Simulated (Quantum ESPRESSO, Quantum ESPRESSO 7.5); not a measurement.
# ordered Ga(1-x)Al(x)P in the cubic cell, stepped through the share x of Al

Wanted: a table for ordered Ga(1-x)Al(x)P in the cubic cell against the share x of Al, and what can be fitted to it.

Program: Quantum ESPRESSO 7.5. Level of theory: plane-wave DFT, PBE, GBRV ultrasoft pseudopotentials. Results are calculated unless marked as measured.

## 1. Set-up

Symmetry: F-43m, No. 216, cubic system. The conventional cell has a = 5.510 Å, b = 5.510 Å, c = 5.510 Å, α = 90.00°, β = 90.00°, γ = 90.00°. Nearest to Ga lie 4 P at 2.39 Å. Nearest to P lie 4 Ga at 2.39 Å. Farther neighbours are not listed.

Set-up: Conventional cubic cells; the three axes and the atoms relax, the angles stay right. pwcond (ikind = 0) gives the complex bands along [001] at three points across. Fixed occupations.

## 2. Variable-cell relaxation, 0

What the set-up leaves free in this member is relaxed.

Input file m0.relax.in:

```
&control
  prefix = 'm0.relax'
  outdir = './out'
  pseudo_dir = './pseudo'
  nstep = 60
  forc_conv_thr = 0.0004
  calculation = 'vc-relax'
/
&system
  ibrav = 0
  nat = 8
  ntyp = 2
  ecutwfc = 50
  ecutrho = 250
  occupations = 'fixed'
/
&electrons
  conv_thr = 1e-10
  mixing_beta = 0.6
  electron_maxstep = 120
/
&ions
/
&cell
  cell_dofree = 'xyz'
  press_conv_thr = 0.3
/
ATOMIC_SPECIES
  Ga  69.7230  ga_pbe_v1.4.uspp.F.UPF
  P   30.9738  p_pbe_v1.5.uspp.F.UPF
CELL_PARAMETERS angstrom
  5.51000000000000 0.00000000000000 0.00000000000000
  0.00000000000000 5.51000000000000 0.00000000000000
  0.00000000000000 0.00000000000000 5.51000000000000
ATOMIC_POSITIONS crystal
  Ga  0.000000000000 0.000000000000 0.000000000000
  Ga  0.500000000000 0.500000000000 0.000000000000
  Ga  0.500000000000 0.000000000000 0.500000000000
  Ga  0.000000000000 0.500000000000 0.500000000000
  P   0.250000000000 0.250000000000 0.250000000000
  P   0.750000000000 0.750000000000 0.250000000000
  P   0.750000000000 0.250000000000 0.750000000000
  P   0.250000000000 0.750000000000 0.750000000000
K_POINTS automatic
  4 4 4 0 0 0
```

On the command line:

```sh
$ OMP_NUM_THREADS=1 mpirun -n 4 pw.x -nk 4 -in m0.relax.in > m0.relax.out
```

Output:

```text
Program PWSCF v.7.5 starts
[citation notice left out]

     Parallel version (MPI & OpenMP), running on       4 processor cores
     Number of MPI processes:                 4
     Threads/MPI process:                     1

     MPI processes distributed on     1 nodes
[...]
Current dimensions of program PWSCF are:
     Max number of different atomic species (ntypx) = 10
     Max number of k-points (npk) =  40000
     Max angular momentum in pseudopotentials (lmaxx) =  4
     Found identity + ( -0.5000 -0.5000  0.0000) symmetry
     This is a supercell, fractional translations are disabled
     Message from routine setup:
     using ibrav=0 with symmetry is DISCOURAGED, use correct ibrav instead

     K-points division:     npool     =       4
     Subspace diagonalization in iterative solution of the eigenvalue problem:
     a serial algorithm will be used

     G-vector sticks info
     --------------------
     sticks:   dense  smooth     PW     G-vecs:    dense   smooth      PW
     Sum        2161    1741    497                75421    54171    8385

     Using Slab Decomposition

     bravais-lattice index     =            0
     lattice parameter (alat)  =      10.4124  a.u.
     unit-cell volume          =    1128.8894 (a.u.)^3
     number of atoms/cell      =            8
     number of atomic types    =            2
     number of electrons       =        96.00
     number of Kohn-Sham states=           48
     kinetic-energy cutoff     =      50.0000  Ry
     charge density cutoff     =     250.0000  Ry
     scf convergence threshold =      1.0E-10
     mixing beta               =       0.6000
     number of iterations used =            8  plain     mixing
     energy convergence thresh.=      1.0E-04
     force convergence thresh. =      4.0E-04
     press convergence thresh. =      3.0E-01
     Exchange-correlation=  SLA  PW   PBX  PBC
                           (   1   4   3   4   0   0   0)
     nstep                     =           60

     celldm(1)=  10.412391  celldm(2)=   0.000000  celldm(3)=   0.000000
     celldm(4)=   0.000000  celldm(5)=   0.000000  celldm(6)=   0.000000

     crystal axes: (cart. coord. in units of alat)
               a(1) = (   1.000000   0.000000   0.000000 )
               a(2) = (   0.000000   1.000000   0.000000 )
               a(3) = (   0.000000   0.000000   1.000000 )

     reciprocal axes: (cart. coord. in units 2 pi/alat)
               b(1) = (  1.000000  0.000000  0.000000 )
               b(2) = (  0.000000  1.000000  0.000000 )
               b(3) = (  0.000000  0.000000  1.000000 )

     PseudoPot. # 1 for Ga read from file:
     ./pseudo/ga_pbe_v1.4.uspp.F.UPF
     Pseudo is Ultrasoft + core correction, Zval = 19.0
     Generated by new atomic code, or converted to UPF format
     Using radial grid of  871 points,  6 beta functions with:
                l(1) =   0
                l(2) =   0
                l(3) =   1
                l(4) =   1
                l(5) =   2
                l(6) =   2
     Q(r) pseudized with  8 coefficients,  rinner =    1.250   1.250   1.250
                                                       1.250   1.250

     PseudoPot. # 2 for P  read from file:
     ./pseudo/p_pbe_v1.5.uspp.F.UPF
     Pseudo is Ultrasoft + core correction, Zval =  5.0
     Generated by new atomic code, or converted to UPF format
     Using radial grid of  903 points,  6 beta functions with:
                l(1) =   0
                l(2) =   0
                l(3) =   1
                l(4) =   1
                l(5) =   2
                l(6) =   2
     Q(r) pseudized with  8 coefficients,  rinner =    1.300   1.300   1.300
                                                       1.300   1.300

     atomic species   valence    mass     pseudopotential
     Ga               19.00    69.72300     Ga( 1.00)
     P                 5.00    30.97380     P ( 1.00)

     24 Sym. Ops. (no inversion) found

   Cartesian axes

     site n.     atom                  positions (alat units)
         1        Ga     tau(   1) = (   0.0000000   0.0000000   0.0000000  )
         2        Ga     tau(   2) = (   0.5000000   0.5000000   0.0000000  )
         3        Ga     tau(   3) = (   0.5000000   0.0000000   0.5000000  )
         4        Ga     tau(   4) = (   0.0000000   0.5000000   0.5000000  )
         5        P      tau(   5) = (   0.2500000   0.2500000   0.2500000  )
         6        P      tau(   6) = (   0.7500000   0.7500000   0.2500000  )
         7        P      tau(   7) = (   0.7500000   0.2500000   0.7500000  )
         8        P      tau(   8) = (   0.2500000   0.7500000   0.7500000  )

     number of k points=    10
                       cart. coord. in units 2pi/alat
        k(    1) = (   0.0000000   0.0000000   0.0000000), wk =   0.0312500
        k(    2) = (   0.0000000   0.0000000   0.2500000), wk =   0.1875000
        k(    3) = (   0.0000000   0.0000000  -0.5000000), wk =   0.0937500
        k(    4) = (   0.0000000   0.2500000   0.2500000), wk =   0.3750000
        k(    5) = (   0.0000000   0.2500000  -0.5000000), wk =   0.3750000
        k(    6) = (   0.0000000  -0.5000000  -0.5000000), wk =   0.0937500
        k(    7) = (   0.2500000   0.2500000   0.2500000), wk =   0.2500000
        k(    8) = (   0.2500000   0.2500000  -0.5000000), wk =   0.3750000
        k(    9) = (   0.2500000  -0.5000000  -0.5000000), wk =   0.1875000
        k(   10) = (  -0.5000000  -0.5000000  -0.5000000), wk =   0.0312500

     Dense  grid:    75421 G-vectors     FFT dimensions: (  54,  54,  54)

     Smooth grid:    54171 G-vectors     FFT dimensions: (  48,  48,  48)

     Estimated max dynamical RAM per process >     142.21 MB

     Estimated total dynamical RAM >     513.59 MB

     Initial potential from superposition of free atoms

     starting charge      91.9994, renormalised to      96.0000
     Starting wfcs are   64 randomized atomic wfcs

     total cpu time spent up to now is        1.8 secs

     per-process dynamical memory:    77.2 Mb

     Self-consistent Calculation

     iteration #  1     ecut=    50.00 Ry     beta= 0.60
     Davidson diagonalization with overlap
     ethr =  1.00E-02,  avg # of iterations =  3.5

     total cpu time spent up to now is        4.2 secs

     total energy              =   -1708.26834177 Ry
     estimated scf accuracy    <      26.38268197 Ry

     iteration #  2     ecut=    50.00 Ry     beta= 0.60
[...]
total energy              =   -1722.10186721 Ry
     estimated scf accuracy    <      15.92971008 Ry

[...]
1.300   1.300

     atomic species   valence    mass     pseudopotential
     Ga               19.00    69.72300     Ga( 1.00)
     P                 5.00    30.97380     P ( 1.00)

     24 Sym. Ops. (no inversion) found

   Cartesian axes

     site n.     atom                  positions (alat units)
         1        Ga     tau(   1) = (   0.0000000   0.0000000   0.0000000  )
         2        Ga     tau(   2) = (   0.4993601   0.4993601   0.0000000  )
         3        Ga     tau(   3) = (   0.4993601   0.0000000   0.4993601  )
         4        Ga     tau(   4) = (   0.0000000   0.4993601   0.4993601  )
         5        P      tau(   5) = (   0.2496801   0.2496801   0.2496801  )
         6        P      tau(   6) = (   0.7490402   0.7490402   0.2496801  )
         7        P      tau(   7) = (   0.7490402   0.2496801   0.7490402  )
         8        P      tau(   8) = (   0.2496801   0.7490402   0.7490402  )

     number of k points=    10
                       cart. coord. in units 2pi/alat
        k(    1) = (   0.0000000   0.0000000   0.0000000), wk =   0.0312500
        k(    2) = (   0.0000000   0.0000000   0.2503203), wk =   0.1875000
        k(    3) = (   0.0000000   0.0000000  -0.5006407), wk =   0.0937500
        k(    4) = (   0.0000000   0.2503203   0.2503203), wk =   0.3750000
        k(    5) = (   0.0000000   0.2503203  -0.5006407), wk =   0.3750000
        k(    6) = (   0.0000000  -0.5006407  -0.5006407), wk =   0.0937500
        k(    7) = (   0.2503203   0.2503203   0.2503203), wk =   0.2500000
        k(    8) = (   0.2503203   0.2503203  -0.5006407), wk =   0.3750000
        k(    9) = (   0.2503203  -0.5006407  -0.5006407), wk =   0.1875000
        k(   10) = (  -0.5006407  -0.5006407  -0.5006407), wk =   0.0312500

     Dense  grid:    74893 G-vectors     FFT dimensions: (  54,  54,  54)

     Smooth grid:    53715 G-vectors     FFT dimensions: (  48,  48,  48)

     Estimated max dynamical RAM per process >     142.58 MB

     Estimated total dynamical RAM >     515.47 MB

     Initial potential from superposition of free atoms

     starting charge      91.9994, renormalised to      96.0000
     Starting wfcs are   64 randomized atomic wfcs

     total cpu time spent up to now is       89.0 secs

     per-process dynamical memory:    86.1 Mb

     Self-consistent Calculation

     iteration #  1     ecut=    50.00 Ry     beta= 0.60
     Davidson diagonalization with overlap
     ethr =  1.00E-06,  avg # of iterations = 13.1

     total cpu time spent up to now is       96.9 secs

     total energy              =   -1705.17688163 Ry
     estimated scf accuracy    <      30.40009432 Ry

[...]
iteration # 16     ecut=    50.00 Ry     beta= 0.60
[...]
End of self-consistent calculation

          k = 0.0000 0.0000 0.0000 (  6667 PWs)   bands (ev):

   -86.6498 -86.6498 -86.6498 -86.6497 -86.6497 -86.6497 -86.6497 -86.6497
   -86.6497 -86.6497 -86.6497 -86.6497  -7.1959  -7.1959  -7.1959  -7.0863
    -7.0863  -7.0863  -7.0265  -7.0265  -7.0265  -7.0261  -7.0261  -7.0261
    -7.0261  -7.0261  -7.0261  -6.9943  -6.9943  -6.9744  -6.9744  -6.9744
    -4.9344  -2.0926  -2.0926  -2.0926   0.7266   0.7266   0.7266   4.7659
     4.7659   4.7659   4.7659   4.7659   4.7659   7.3485   7.3485   7.3485

          k = 0.0000 0.0000 0.2503 (  6719 PWs)   bands (ev):

   -86.6499 -86.6499 -86.6498 -86.6498 -86.6498 -86.6498 -86.6498 -86.6498
   -86.6498 -86.6498 -86.6497 -86.6497  -7.1876  -7.1876  -7.1829  -7.1068
    -7.0778  -7.0778  -7.0377  -7.0377  -7.0353  -7.0353  -7.0301  -7.0301
    -7.0211  -7.0168  -7.0168  -6.9980  -6.9914  -6.9791  -6.9791  -6.9773
    -4.6739  -2.8511  -2.0520  -2.0520   0.8175   0.8175   1.7733   4.3050
     4.3050   4.3812   4.3812   5.0187   5.0187   5.7751   6.7316   6.7316

          k = 0.0000 0.0000-0.5006 (  6696 PWs)   bands (ev):

   -86.6499 -86.6499 -86.6499 -86.6499 -86.6498 -86.6498 -86.6497 -86.6497
   -86.6497 -86.6497 -86.6497 -86.6497  -7.1778  -7.1778  -7.1484  -7.1484
    -7.0569  -7.0569  -7.0569  -7.0569  -7.0507  -7.0507  -7.0310  -7.0310
    -7.0088  -7.0088  -7.0080  -7.0080  -6.9862  -6.9862  -6.9843  -6.9843
    -3.9319  -3.9319  -2.0102  -2.0102   0.9213   0.9213   3.6927   3.6927
     3.9105   3.9105   4.0679   4.0679   5.7347   5.7347   5.7347   5.7347

          k = 0.0000 0.2503 0.2503 (  6715 PWs)   bands (ev):

   -86.6499 -86.6499 -86.6499 -86.6499 -86.6498 -86.6498 -86.6498 -86.6498
   -86.6498 -86.6497 -86.6497 -86.6497  -7.1809  -7.1767  -7.1767  -7.1166
    -7.0770  -7.0731  -7.0455  -7.0455  -7.0438  -7.0375  -7.0375  -7.0344
    -7.0137  -7.0137  -7.0115  -6.9969  -6.9917  -6.9830  -6.9806  -6.9806
    -4.4232  -2.7111  -2.7111  -2.1300   0.9266   1.6136   1.6136   3.5653
     4.4031   4.4031   4.5952   4.9583   4.9583   5.1801   6.0610   7.0888

          k = 0.0000 0.2503-0.5006 (  6726 PWs)   bands (ev):

   -86.6499 -86.6499 -86.6498 -86.6498 -86.6498 -86.6498 -86.6498 -86.6498
   -86.6498 -86.6498 -86.6498 -86.6498  -7.1714  -7.1714  -7.1482  -7.1482
    -7.0616  -7.0616  -7.0580  -7.0580  -7.0544  -7.0544  -7.0387  -7.0387
    -7.0040  -7.0040  -7.0036  -7.0036  -6.9881  -6.9881  -6.9859  -6.9859
    -3.7147  -3.7147  -2.3911  -2.3911   1.2366   1.2366   3.0492   3.0492
     3.6285   3.6285   5.0474   5.0474   5.1239   5.1239   6.1285   6.1285

          k = 0.0000-0.5006-0.5006 (  6728 PWs)   bands (ev):

   -86.6498 -86.6498 -86.6498 -86.6498 -86.6498 -86.6498 -86.6498 -86.6498
   -86.6498 -86.6498 -86.6498 -86.6498  -7.1567  -7.1567  -7.1567  -7.1567
    -7.0594  -7.0594  -7.0594  -7.0594  -7.0553  -7.0553  -7.0553  -7.0553
    -6.9954  -6.9954  -6.9954  -6.9954  -6.9925  -6.9925  -6.9925  -6.9925
    -3.1257  -3.1257  -3.1257  -3.1257   2.0256   2.0256   2.0256   2.0256
     4.0826   4.0826   4.0826   4.0826   6.1936   6.1936   6.1936   6.1936

[...]
highest occupied level (ev):     7.3485

!    total energy              =   -1723.69521235 Ry
     estimated scf accuracy    <          5.6E-13 Ry

     The total energy is the sum of the following terms:
     one-electron contribution =   -1597.93650082 Ry
     hartree contribution      =     831.49072747 Ry
     xc contribution           =    -217.90432163 Ry
     ewald contribution        =    -739.34511737 Ry

     convergence has been achieved in  16 iterations

     Forces acting on atoms (cartesian axes, Ry/au):

     atom    1 type  1   force =     0.00000000    0.00000000    0.00000000
     atom    2 type  1   force =     0.00000000    0.00000000    0.00000000
     atom    3 type  1   force =     0.00000000    0.00000000    0.00000000
     atom    4 type  1   force =     0.00000000    0.00000000    0.00000000
     atom    5 type  2   force =     0.00000000    0.00000000    0.00000000
     atom    6 type  2   force =    -0.00000000   -0.00000000    0.00000000
     atom    7 type  2   force =    -0.00000000    0.00000000   -0.00000000
     atom    8 type  2   force =     0.00000000   -0.00000000   -0.00000000

     Total force =     0.000000     Total SCF correction =     0.000000
     SCF correction compared to forces is large: reduce conv_thr to get better values

     Computing stress (Cartesian axis) and pressure

          total   stress  (Ry/bohr**3)                   (kbar)     P=       -0.17
  -0.00000114   0.00000000   0.00000000           -0.17        0.00        0.00
   0.00000000  -0.00000114   0.00000000            0.00       -0.17        0.00
   0.00000000   0.00000000  -0.00000114            0.00        0.00       -0.17

[...]
=------------------------------------------------------------------------------=
   JOB DONE.
=------------------------------------------------------------------------------=
```

Wall time 2.3 min (4 MPI ranks of Arm Neoverse V1, shared host); peak memory 0.71 GiB.

The steps of the relaxation:

| step | energy less that of the first step (eV) | largest force (eV/Å) | volume (Å³) |
| --- | --- | --- | --- |
| 1 | 0.0000 | 0.0000 | 167.28 |
| 2 | -0.0004 | 0.0000 | 167.02 |
| 3 | -0.0006 | 0.0000 | 166.64 |
| 4 | 0.0001 | 0.0000 | 166.64 |

```csv
"conventional cell, symmetrised",before,after,change
a (Å),5.510,5.503,-0.1 %
b (Å),5.510,5.503,-0.1 %
c (Å),5.510,5.503,-0.1 %
volume (Å³/atom),20.91,20.83,-0.4 %
```

 The last row is no step: it is a fresh SCF in the final cell with a new plane-wave basis, +1 meV from the row before.

Numbers from this step:

```
free energy                    : -23452.0681 eV
valence top, on the run's zero : 7.348 eV
```

(Part 1 of 6 ends here.)

[Logs are printed without paths, hosts, clocks, repeated set-up lines and the standing remarks that a program may print on its own settings, such as how far it seeks lower states.]

[Hosts, paths, dates, database ids (printed as entryN), source tags and the programs' standing remarks are cut or masked in the printed files.]

[Maps of the electrostatic potential energy from the unnamed code leave out the sawtooth potential of an applied field or a dipole correction, so their vacuum need not be flat; planar profiles and work functions include it.]
